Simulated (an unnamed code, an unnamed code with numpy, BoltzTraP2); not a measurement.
# SrCaTe2 (invented, CuAu-ordered zincblende type): Seebeck coefficient, 300 K against p-type doping, fitted and tested on a withheld row

System: SrCaTe2 (invented, CuAu-ordered zincblende type), 1 Ca, 1 Sr and 2 Te in the cell, space group P-4m2. Cell as run: a = 5.154, b = 5.154, c = 7.274 Å, angles 90.0, 90.0, 90.0°, 4 atoms. From the study “SrCaTe2 (invented, CuAu-ordered zincblende type): band edges, effective masses and transport”.

Method: DFT PBE, scalar-relativistic, plane waves, PAW (unnamed code). Settings shared by all rows: cutoff 420 eV. Semilocal functionals usually give gaps that are too small, and light masses that are too light along with them. Spin–orbit coupling is left out, which can shift and split bands of the heavier elements. The structure was built on a prototype and is not known to exist; its stability against other structures was not tested.

Boltzmann transport in rigid bands with a constant relaxation time, without phonon drag. Mean of the diagonal.

The table, with one value held back:

| p-type doping (cm⁻³) | Seebeck coefficient, 300 K (μV/K) |
| --- | --- |
| 1.000e17 | 988.1 |
| 1.000e18 | 789.7 |
| 3.000e18 | ? |
| 1.000e19 | 591.5 |
| 3.000e19 | 497.5 |
| 1.000e20 | 395.7 |
| 3.000e20 | 306.2 |
| 1.000e21 | 215.8 |

Fit the rows given and predict the Seebeck coefficient, 300 K at p-type doping = 3.000e18 cm⁻³.

**Law.** For a non-degenerate semiconductor the Seebeck coefficient moves by (k/e) ln 10 = 198 μV/K for each decade of carriers, a straight line in log10 n. Only rows with |S| over 200 μV/K (a picked bound, near the onset of degeneracy) and past any maximum of |S| are used. In symbols, S = c0 + c1 log10 n, with Seebeck coefficient, 300 K in μV/K.

**Fit.** Least squares on 7 rows: the means are 19.2791 for log10 n and 540.643 for the value; the sums about the means are Sxx = 11.8636 and Sxy = -2305.45. So c1 = Sxy/Sxx = -194.33 and c0 = 540.643 − c1 × 19.2791 = 4287.15.

| p-type doping (cm⁻³) | log10 n | computed | fit | computed − fit |
| --- | --- | --- | --- | --- |
| 1.000e17 | 17 | 988.1 | 983.54 | 4.56 |
| 1.000e18 | 18 | 789.7 | 789.21 | 0.49 |
| 1.000e19 | 19 | 591.5 | 594.88 | -3.38 |
| 3.000e19 | 19.477 | 497.5 | 502.18 | -4.68 |
| 1.000e20 | 20 | 395.7 | 400.55 | -4.85 |
| 3.000e20 | 20.477 | 306.2 | 307.85 | -1.65 |
| 1.000e21 | 21 | 215.8 | 206.22 | 9.58 |

The slope is -194 μV/K a decade, 98 % of the non-degenerate 198.

**Prediction.** At p-type doping = 3.000e18 cm⁻³, log10 n = 18.477, so the law predicts 696.51 μV/K. The computed value is 695.1 μV/K, 1.41 below the prediction (0.2 % of it). The row lies between fitted rows, so this is an interpolation. The miss is smaller than the rms residual of the fit, 4.96.

Wall times in the study that this comes from, which may hold more runs than are used here (unnamed code, PBE, SrCaTe2, 4 atoms, cutoff 420 eV), all on 2 threads of Intel Xeon Platinum 8488C (Sapphire Rapids), shared host:

| run | k-mesh | dense mesh | runs | wall time |
| --- | --- | --- | --- | --- |
| SCF | 4×4×4 | – | 1 | 3.7 s |
| cell relaxation | 4×4×4 | – | 1 | 28 s |
| cell relaxation | 6×6×4 | – | 2 | 17 to 27 s each |
| SCF, dense-mesh levels and bands, from a saved state | 6×6×4 | 12×12×8 | 1 | 42 s |
| SCF and states at listed k-points, from a saved state | 6×6×4 | – | 1 | 47 s |

[Hosts, paths, dates, database ids (printed as entryN), source tags and the programs' standing remarks are cut or masked in the printed files.]
